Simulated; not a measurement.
# Sc on Ru(0001): change of the work function, part 2 of 4

How does one ordered layer of Sc (fcc site) change the work function of Ru(0001), and what dipole does each adsorbate carry?

Plane-wave DFT, RPBE, built-in PAW.

So far, work function, upper face (eV): step 2 (the clean slab) 4.86.

## 3. Adsorbate added

System of this step: Sc/Ru(0001). The cell holds 17 atoms: 16 Ru and 1 Sc. Cell: a = 5.400 Å, b = 5.400 Å, c = 27.341 Å, α = 90.0°, β = 90.0°, γ = 60.0°. Vacuum lies along c.

The clean slab as it ended is repeated in the plane and the adsorbate is set on one face; the cell's size fixes the coverage, and the k-mesh shrinks with it to keep the sampling density about even. Adsorbate and upper layers relax, since the dipole depends on the height.

input.yaml reads:

```yaml
crystal:
  lattice:
    - [5.4, 0.0, 0.0]
    - [2.7, 4.6765371804, 0.0]
    - [0.0, 0.0, 27.3405815913]
  atoms:
    - { symbol: Ru, position: [0.3333333333, 0.3333333333, 0.3291810004] }
    - { symbol: Ru, position: [0.0, 0.0, 0.4073944062] }
    - { symbol: Ru, position: [0.3333333333, 0.3333333333, 0.4870154672] }
    - { symbol: Ru, position: [0.0, 0.0, 0.5636883536] }
    - { symbol: Ru, position: [0.3333333333, 0.8333333333, 0.3291810004] }
    - { symbol: Ru, position: [0.0, 0.5, 0.4073944062] }
    - { symbol: Ru, position: [0.3333333333, 0.8333333333, 0.4870154672] }
    - { symbol: Ru, position: [0.0, 0.5, 0.5636883536] }
    - { symbol: Ru, position: [0.8333333333, 0.3333333333, 0.3291810004] }
    - { symbol: Ru, position: [0.5, 0.0, 0.4073944062] }
    - { symbol: Ru, position: [0.8333333333, 0.3333333333, 0.4870154672] }
    - { symbol: Ru, position: [0.5, 0.0, 0.5636883536] }
    - { symbol: Ru, position: [0.8333333333, 0.8333333333, 0.3291810004] }
    - { symbol: Ru, position: [0.5, 0.5, 0.4073944062] }
    - { symbol: Ru, position: [0.8333333333, 0.8333333333, 0.4870154672] }
    - { symbol: Ru, position: [0.5, 0.5, 0.5636883536] }
    - { symbol: Sc, position: [0.1666666667, 0.1666666667, 0.6708189996] }
kpoints:
  mp_grid: { grid: [7, 7, 1] }
hamiltonian:
  xc: rpbe
scf:
  occupations: { method: fermi_dirac, width: 0.1 }
  convergence: { dr2_threshold: 1.0e-08 }
efield:
  axis: 3
  dipole_correction: true
  ramp_position: 0.97
  ramp_width: 0.06
relax:
  f_tol: 0.02
  max_steps: 60
  constraints: [{ sites: [0, 1, 4, 5, 8, 9, 12, 13] }]
output:
  bader: true
  dos: { projected: true, e_range: [-8, 4] }
  write_potential: true
  write_density: true
  volumetric_format: npy
  elf: true
```

Run with:

```sh
dft run input.yaml --threads 4 --pin off --max-ram 6144MiB --backend cpu --events-out ev --progress --plain --runs-dir out
```

Numbers of over 12 decimals in the logs are rounded to 6 here.

Log:

```text
[...]
Crystal: 17 atoms, lattice volume = 690.440 Å³
Basis set: ecut = 420 eV, 13405 PW (Γ), exchange–correlation on 80×80×384 points (8 copies of the dense FFT grid, shifted against one another)
Bands: 161, of which v1, the nominal top of the filled ones, is band 134 counted from 1 (133 counted from 0)
Symmetry: 6 space group operations
[...]
k-points: 8 of 49 (time reversal used)
[...]
SCF iter   1: F=—  HF=-96307.502270 eV  |F-HF|=—  |Δ(HF+E_count)|=         —  Δρ=1.59e-2  dr2=2.91e1  ethr=1.77e-3  p=0.337 e·Å  D=8.84e-2 V/Å  ΔV_dip=-2.42 eV  dr2_dipole=1.52e1  V_vac-E_F(+/−)=2.39/4.81 eV  ⟨swp⟩=7.6  Hψ=5389  notcnv=0
[...]
SCF iter  13: F=-96307.304749 eV  HF=-96307.304749 eV  |F-HF|=5.09e-10  |Δ(HF+E_count)|=   2.48e-8  Δρ=5.91e-7  dr2=5.23e-9  ethr=3.75e-12  p=0.266 e·Å  D=6.97e-2 V/Å  ΔV_dip=-1.91 eV  dr2_dipole=6.43e-11  V_vac-E_F(+/−)=2.98/4.89 eV  ⟨swp⟩=10.1  Hψ=8633  notcnv=0
SCF 1 converged in 13 iterations: F = -96307.304749 eV  dr2 = 5.23e-9
[...]
relax step   1: F+E_penalty+E_count = -96307.30474889 eV  Δ(F+E_penalty+E_count) = +0.000e0 eV  max|allowed force component| = 2.442e0 eV/Å  Δτ_max = 0.0000 Å  (13 SCF iters, accepted)
[...]
SCF iter  12: F=-96307.871003 eV  HF=-96307.871003 eV  |F-HF|=1.51e-9  |Δ(HF+E_count)|=   5.85e-9  Δρ=4.26e-7  dr2=5.35e-9  ethr=3.75e-12  p=0.294 e·Å  D=7.72e-2 V/Å  ΔV_dip=-2.11 eV  dr2_dipole=5.19e-10  V_vac-E_F(+/−)=2.78/4.89 eV  ⟨swp⟩=10.9  Hψ=9321  notcnv=0
SCF 2 converged in 12 iterations: F = -96307.871003 eV  dr2 = 5.35e-9
relax step   2: F+E_penalty+E_count = -96307.87100286 eV  Δ(F+E_penalty+E_count) = -5.663e-1 eV  max|allowed force component| = 2.637e0 eV/Å  Δτ_max = 0.1900 Å  (12 SCF iters, accepted)
[...]
SCF iter   1: F=—  HF=-96308.468301 eV  |F-HF|=—  |Δ(HF+E_count)|=         —  Δρ=5.60e-3  dr2=1.26e0  ethr=4.12e-4  p=0.294 e·Å  D=7.72e-2 V/Å  ΔV_dip=-2.11 eV  dr2_dipole=1.68e-1  V_vac-E_F(+/−)=2.80/4.91 eV  ⟨swp⟩=1.0  Hψ=3835  notcnv=0
[...]
eigensolver tolerance schedule calibrated: the retry pair's looser diagonalisation under-reported the residual by θ = 0.13 (0.14/decade); ethr = c·dr2/N_el runs at the constant in force after the calibration composes with the one it found (an armed cap, an earlier calibration), c = 4.8e-2
[...]
SCF iter   2: F=—  HF=-96308.427860 eV  |F-HF|=—  |Δ(HF+E_count)|=   4.04e-2  Δρ=2.06e-3  dr2=6.37e-2  ethr=2.25e-4  p=0.332 e·Å  D=8.71e-2 V/Å  ΔV_dip=-2.38 eV  dr2_dipole=7.55e-3  V_vac-E_F(+/−)=2.50/4.89 eV  ⟨swp⟩=2.6  Hψ=2468  notcnv=0
[...]
SCF iter  12: F=-96308.425578 eV  HF=-96308.425578 eV  |F-HF|=3.32e-9  |Δ(HF+E_count)|=   1.97e-8  Δρ=4.51e-7  dr2=4.03e-9  ethr=1.78e-12  p=0.331 e·Å  D=8.67e-2 V/Å  ΔV_dip=-2.37 eV  dr2_dipole=1.84e-10  V_vac-E_F(+/−)=2.52/4.89 eV  ⟨swp⟩=11.2  Hψ=9288  notcnv=0
SCF 3 converged in 12 iterations: F = -96308.425578 eV  dr2 = 4.03e-9
relax step   3: F+E_penalty+E_count = -96308.42557838 eV  Δ(F+E_penalty+E_count) = -5.546e-1 eV  max|allowed force component| = 2.513e0 eV/Å  Δτ_max = 0.1949 Å  (12 SCF iters, accepted)
[...]
relax step   4: F+E_penalty+E_count = -96308.90770537 eV  Δ(F+E_penalty+E_count) = -4.821e-1 eV  max|allowed force component| = 1.798e0 eV/Å  Δτ_max = 0.1969 Å  (11 SCF iters, accepted)
[...]
relax step   5: F+E_penalty+E_count = -96309.16128244 eV  Δ(F+E_penalty+E_count) = -2.536e-1 eV  max|allowed force component| = 4.163e-1 eV/Å  Δτ_max = 0.1993 Å  (11 SCF iters, accepted)
[...]
relax step   6: F+E_penalty+E_count = -96309.22364178 eV  Δ(F+E_penalty+E_count) = -6.236e-2 eV  max|allowed force component| = 6.824e-2 eV/Å  Δτ_max = 0.1185 Å  (10 SCF iters, accepted)
SCF iter   1: F=—  HF=-96309.222779 eV  |F-HF|=—  |Δ(HF+E_count)|=         —  Δρ=3.17e-4  dr2=1.03e-3  ethr=3.03e-6  p=0.393 e·Å  D=1.03e-1 V/Å  ΔV_dip=-2.82 eV  dr2_dipole=5.87e-5  V_vac-E_F(+/−)=2.08/4.90 eV  ⟨swp⟩=2.0  Hψ=2064  notcnv=0
[...]
SCF iter   8: F=-96309.224114 eV  HF=-96309.224114 eV  |F-HF|=7.99e-9  |Δ(HF+E_count)|=   8.72e-9  Δρ=3.80e-7  dr2=2.08e-9  ethr=3.75e-12  p=0.393 e·Å  D=1.03e-1 V/Å  ΔV_dip=-2.82 eV  dr2_dipole=4.77e-11  V_vac-E_F(+/−)=2.08/4.90 eV  ⟨swp⟩=9.0  Hψ=8233  notcnv=0
SCF 7 converged in 8 iterations: F = -96309.224114 eV  dr2 = 2.08e-9
relax step   7: F+E_penalty+E_count = -96309.22411395 eV  Δ(F+E_penalty+E_count) = -4.722e-4 eV  max|allowed force component| = 1.970e-2 eV/Å  Δτ_max = 0.0082 Å  (8 SCF iters, accepted)
NSCF: frozen V_eff on 8 k-points
[...]
SCF converged after 8 iterations
Free energy (F): -96309.224114 eV
[...]
Internal energy: -96308.558056 eV  (E = F + TS)
E sigma→0 (E₀):  -96308.891085 eV
Entropy (-TS):   -0.666058 eV (-39.180 meV/atom)
Fermi energy:    5.578824 eV
Dipole field:    D = 0.103132 V/Å  (p = 0.393513 e·Å, saw-weighted, corrected)
Work function:   Φ+ = 2.0783 eV   Φ− = 4.8980 eV
[...]
--- Forces (eV/Å), atoms counted from 1 ---
  atom   1  Ru     0.05988054     0.03457204     0.38624998
  atom   2  Ru     0.20939473     0.12089411    -0.32253075
  atom   3  Ru     0.00206863     0.00119432     0.00039729
  atom   4  Ru    -0.00125252    -0.00072314    -0.00303125
  atom   5  Ru     0.00000000    -0.06914409     0.38624998
  atom   6  Ru    -0.00000000    -0.24178821    -0.32253075
  atom   7  Ru    -0.00000000    -0.00238865     0.00039729
  atom   8  Ru     0.00000000     0.00144628    -0.00303125
  atom   9  Ru    -0.05988054     0.03457204     0.38624998
  atom  10  Ru    -0.20939473     0.12089411    -0.32253075
  atom  11  Ru    -0.00206863     0.00119432     0.00039729
  atom  12  Ru     0.00125252    -0.00072314    -0.00303125
  atom  13  Ru     0.00000000     0.00000000     0.18407580
  atom  14  Ru    -0.00000000    -0.00000000    -0.37780042
  atom  15  Ru     0.00000000    -0.00000000     0.01970037
  atom  16  Ru     0.00000000    -0.00000000    -0.00531849
  atom  17  Sc     0.00000000    -0.00000000    -0.00393115
  max |Σ_I F_I| component: 1.81e-5 eV/Å
--- Band table (eV; the first three rows and the last of 8) ---
  k-point 0: bands = [... 130 lower, 6.1354, 6.1860, 6.1860, 6.5144, 6.5659, 6.5659, 6.5963, 6.7083, ... 23 higher]
  k-point 1: bands = [... 130 lower, 5.7744, 6.1032, 6.1035, 6.1757, 6.2792, 6.3307, 6.4923, 6.5346, ... 23 higher]
  k-point 2: bands = [... 130 lower, 5.4214, 5.5451, 5.5610, 5.7028, 5.8212, 5.9701, 6.0164, 6.1477, ... 23 higher]
  k-point 7: bands = [... 130 lower, 5.0702, 5.0755, 5.2749, 5.3388, 5.3732, 5.6717, 5.7437, 5.9715, ... 23 higher]
--- Relaxed structure (7 steps of the walk, 7 accepted, 0 SCFs on fresh bases) ---
  F+E_penalty+E_count = -96309.22411395 eV   max|allowed force component| = 1.970e-2 eV/Å
  atoms:
    - { symbol: Ru, position: [0.333333, 0.333333, 0.329181] }
    - { symbol: Ru, position: [2.6667121670171407e-17, 2.6667121670171404e-17, 0.407394] }
    - { symbol: Ru, position: [0.334231, 0.334231, 0.487473] }
    - { symbol: Ru, position: [-0.00516663, -0.00516663, 0.564798] }
    - { symbol: Ru, position: [0.333333, 0.833333, 0.329181] }
    - { symbol: Ru, position: [5.551115123125783e-17, 0.5, 0.407394] }
    - { symbol: Ru, position: [0.334231, 0.831537, 0.487473] }
    - { symbol: Ru, position: [-0.00516663, 0.510333, 0.564798] }
    - { symbol: Ru, position: [0.833333, 0.333333, 0.329181] }
    - { symbol: Ru, position: [0.500000, 2.6667121670171404e-17, 0.407394] }
    - { symbol: Ru, position: [0.831537, 0.334231, 0.487473] }
    - { symbol: Ru, position: [0.510333, -0.00516663, 0.564798] }
    - { symbol: Ru, position: [0.833333, 0.833333, 0.329181] }
    - { symbol: Ru, position: [0.500000, 0.5, 0.407394] }
    - { symbol: Ru, position: [0.833333, 0.833333, 0.483501] }
    - { symbol: Ru, position: [0.500000, 0.5, 0.566754] }
    - { symbol: Sc, position: [0.166667, 0.166667, 0.637911] }
--- Bader charges: 17 sites ---
  site symbol  charge [e]  shift [e]
     0     Ru     -0.0544     0.0000
     1     Ru      0.0566     0.0000
     2     Ru      0.0282     0.0000
     3     Ru     -0.3721     0.0001
     4     Ru     -0.0544     0.0000
     5     Ru      0.0565     0.0000
     6     Ru      0.0282     0.0000
     7     Ru     -0.3720     0.0001
     8     Ru     -0.0544     0.0000
     9     Ru      0.0565     0.0000
    10     Ru      0.0282     0.0000
    11     Ru     -0.3720     0.0001
    12     Ru     -0.0518     0.0000
    13     Ru      0.0530     0.0000
    14     Ru      0.0376     0.0000
    15     Ru     -0.1469     0.0000
    16     Sc      1.1330     0.0001
  estimated error of the sums over rays = 6.0e-4 e
```

Run time: 8.3 min. Hardware: 4 threads of Arm Neoverse N1, shared host; peak memory 2.9 GiB.

The steps of the relaxation:

| step | energy less that of the first step (eV) | largest force component (eV/Å) |
| --- | --- | --- |
| 1 | 0.0000 | 2.4424 |
| 2 | -0.5663 | 2.6370 |
| 3 | -1.1208 | 2.5126 |
| 4 | -1.6030 | 1.7979 |
| 5 | -1.8565 | 0.4163 |
| 6 | -1.9189 | 0.0682 |
| 7 | -1.9194 | 0.0197 |

Forces are held to the 6 operations that the run works with; a distortion that breaks them can't arise in this run.

The atoms that moved most (Å):

| atom | dx | dy | dz | length |
| --- | --- | --- | --- | --- |
| Sc17 | 0.000 | 0.000 | -0.900 | 0.900 |
| Ru15 | 0.000 | 0.000 | -0.096 | 0.096 |
| Ru16 | 0.000 | 0.000 | 0.084 | 0.084 |
| Ru8 | 0.000 | 0.048 | 0.030 | 0.057 |
| Ru4 | -0.042 | -0.024 | 0.030 | 0.057 |
| Ru12 | 0.042 | -0.024 | 0.030 | 0.057 |
| Ru3 | 0.007 | 0.004 | 0.013 | 0.015 |
| Ru7 | 0.000 | -0.008 | 0.013 | 0.015 |

This step gave:

```
energy at zero smearing        : -96308.8911 eV
work function, upper face      : 2.078 eV
work function, lower face      : 4.898 eV
dipole along the normal        : 0.3935 e·Å
step between the vacuum levels : -2.820 eV
```

Running mean over 2.138 Å of the planar mean; the ramp of the sawtooth is left out. The electron's electrostatic potential energy less the Fermi level by z:

z (Å), electron's electrostatic potential energy less the Fermi level (eV) and a bar from the least value:
```
        4        4.9 ##############################
        5        4.9 ##############################
        6        4.8 ##############################
        7        3.8 ############################
        8       -6.4 #############
        9      -14.3 #
       10      -14.7 
       11      -14.9 
       12      -14.6 
       13      -14.8 
       14      -14.6 
       15      -14.5 
       16      -13.0 ###
       17       -2.9 ##################
       18       -0.6 ######################
       19        1.2 ########################
       20        1.9 #########################
       21        2.0 ##########################
       22        2.1 ##########################
       23        2.1 ##########################
       24        2.1 ##########################
```

The density of states has structure finer than the step of the table below, so its rows give means over 0.5 eV, whole bins alone (the curve runs from -8 to 1.92 eV). Peaks (eV: height): -5.23: 39.4, -3.76: 39.3, -2.77: 40.7, -2.05: 39.3, -1.77: 37.4, 1.11: 38.8, 1.29: 43.9.

Density of states against energy, zero at the Fermi level; means over each step:

| energy (eV) | density of states (states/eV a cell) |
| --- | --- |
| -7.5 | 0.267 |
| -7.0 | 0.877 |
| -6.5 | 1.08 |
| -6.0 | 5.93 |
| -5.5 | 20.2 |
| -5.0 | 20.5 |
| -4.5 | 20.7 |
| -4.0 | 21.8 |
| -3.5 | 17.2 |
| -3.0 | 22.4 |
| -2.5 | 25.3 |
| -2.0 | 30.7 |
| -1.5 | 26.0 |
| -1.0 | 17.8 |
| -0.5 | 20.3 |
| 0.0 | 19.8 |
| 0.5 | 20.0 |
| 1.0 | 27.5 |
| 1.5 | 27.1 |

Projected DOS per atom over height of the atomic layer and energy from the Fermi level. Layers: Ru4 Ru4 Ru4 Ru4 Sc from below.

Ten even steps from '0' (0.00 states/eV) to '9' (3.79 states/eV), each cell a mean:
```
22329
45435
33334
32222
32232
32232
32232
43341
64452
43341
44351
22220
32330
33330
33230
24420
14410
01100
00000
00000
00000
00000
```
Columns: height of the atomic layer (Å) from 9 to 17.4; rows upwards: energy from the Fermi level (eV) from -7.96 to 1.84.

Electrostatic potential energy in the ca plane at fractional y = 0.000, with atoms of Ru within 0.2 Å of it. With pseudopotentials it is smooth inside the atoms' cores, unlike the true potential.

Ten even steps from '0' (-82 eV) to '9' (9 eV), each cell a mean:
```
99999720038999999610048999999999999999999999
98899864479988899853479999999999999999999999
86789998899976789988899999999999999999999999
86689999999876789999999999999999999999999999
87789986789987899976689999999999999999999999
99999841158999999730158999999999999999999999
99999610027999999600038999999999999999999999
99999720038999999720048999999999999999999999
98899864479998899864579988899999999999999999
86789998899987789998999877889999999999999999
86689999999986689999999877789999999999999999
87789986789987889987789888899999999999999999
99999841158999999741269999999999999999999999
99999610027999999610038999999999999999999999
```
Columns run along c (16.0 Å, from fractional 0.31 to 0.89 of the cell; values clipped at the 3rd and 97th percentile), rows up along a (5.4 Å). Atoms in or near the plane, at fractional coordinates: Ru at (0.41, 0.00), Ru at (0.56, 0.99), Ru at (0.41, 0.50), Ru at (0.56, 0.51).

Valence density in the ca plane at fractional y = 0.000, with atoms of Ru within 0.2 Å of it. It is the smooth field of the valence electrons, not physical close to the nuclei.

Ten steps, logarithmic in the rise over the least value, from '0' (0.00 × 1e0 e/Å³) to '9' (9.69 × 1e0 e/Å³), each cell a mean:
```
23333589984333333699974210000000000000000000
34433467753344433468752110000000000000000000
45543334433356543344432100000000000000000000
46643333333356543333332100000000000000000000
45543346543345433356642100000000000000000000
33333479874333333589863210000000000000000000
23333589985333333699984211000000000000000000
23333589974333333689974221100000000000000000
34433467753334433467753232210000000000000000
45543334433345543334333344310000000000000000
46643333332346643233332345420000000000000000
45543346543345443345543333210000000000000000
33333479874333333578864221100000000000000000
23333699985333333699984211000000000000000000
```
Columns run along c (16.0 Å, from fractional 0.31 to 0.89 of the cell), rows up along a (5.4 Å). Atoms in or near the plane, at fractional coordinates: Ru at (0.41, 0.00), Ru at (0.56, 0.99), Ru at (0.41, 0.50), Ru at (0.56, 0.51).

ELF in the ca plane at fractional y = 0.000, with atoms of Ru within 0.2 Å of it. It is the smooth field of the valence electrons, not physical close to the nuclei.

Values, 8 rows by 16 columns, each cell a mean:
```
0.28 0.27 0.53 0.45 0.27 0.26 0.45 0.54 0.26 0.27 0.11 0.05 0.01 0.00 0.00 0.00
0.37 0.28 0.29 0.29 0.32 0.29 0.27 0.32 0.26 0.23 0.09 0.02 0.01 0.00 0.00 0.00
0.32 0.27 0.33 0.31 0.30 0.27 0.30 0.37 0.24 0.25 0.10 0.03 0.01 0.00 0.00 0.00
0.31 0.28 0.53 0.48 0.28 0.28 0.48 0.53 0.30 0.23 0.11 0.07 0.02 0.00 0.00 0.00
0.28 0.27 0.52 0.45 0.28 0.27 0.43 0.54 0.31 0.08 0.08 0.14 0.06 0.01 0.00 0.00
0.37 0.28 0.28 0.28 0.29 0.31 0.27 0.30 0.25 0.44 0.10 0.21 0.10 0.01 0.00 0.00
0.32 0.27 0.34 0.31 0.28 0.29 0.29 0.34 0.25 0.31 0.09 0.20 0.09 0.01 0.00 0.00
0.31 0.28 0.52 0.48 0.29 0.28 0.46 0.54 0.34 0.09 0.08 0.12 0.04 0.01 0.00 0.00
```
Columns run along c (16.0 Å, from fractional 0.31 to 0.89 of the cell), rows up along a (5.4 Å). Atoms in or near the plane, at fractional coordinates: Ru at (0.41, 0.00), Ru at (0.56, 0.99), Ru at (0.41, 0.50), Ru at (0.56, 0.51).

The relaxation took 7 steps and lowered the energy by 1.9 eV; the largest force on the free atoms ends at 0.020 eV/Å.

By hand: a sheet of dipoles makes a step −p/(ε₀A) in the electron's potential. With e/ε₀ = 180.95 V·Å, p = 0.3935 e·Å and A = 25.25 Å², that is −180.95 × (0.3935) / 25.25 = -2.820 eV, and the two vacuum levels of the run differ by -2.820 eV.

The covered face has 2.08 eV, -2.79 eV against the clean one; the bare back face has moved by +0.01 eV, a measure of how thin the slab is.

## 4. Work function against coverage

This step: plane-wave DFT, RPBE, built-in PAW; work function against coverage.

The runs are now put side by side.

Numbers from this step:

```yaml
work_function_of_the_clean_face: 4.864 eV
largest_change_of_the_work_function: -2.785 eV
```

The work function of the covered face by coverage:

| coverage (adsorbates/nm²) | work function of the covered face (eV) |
| --- | --- |
| 0.00 | 4.86 |
| 3.96 | 2.08 |

The dipole per adsorbate comes from the change of the cell's dipole. Coverage, by row:

| coverage (1/nm²) | coverage (ML) | work function (eV) | change (eV) | dipole per adsorbate, positive end outwards (debye) | mean height of the added atoms over the highest substrate atom (Å) |
| --- | --- | --- | --- | --- | --- |
| 3.96 | 0.25 | 2.078 | -2.785 | 1.875 | 1.945 |

(Continued in part 3 of 4.)

[Logs are printed without paths, hosts, clocks, repeated set-up lines and the standing remarks that a program may print on its own settings, such as how far it seeks lower states.]

[Hosts, paths, dates, database ids (printed as entryN), source tags and the programs' standing remarks are cut or masked in the printed files.]

[Maps of the electrostatic potential energy from the program leave out the sawtooth potential of an applied field or a dipole correction, so their vacuum need not be flat; planar profiles and work functions include it.]

[The density of states shown here was stored with 400 of the rows of the run's finer table, so its peaks can read low, often by over a quarter, or be missed, and its means over a window can be off by a tenth or more.]
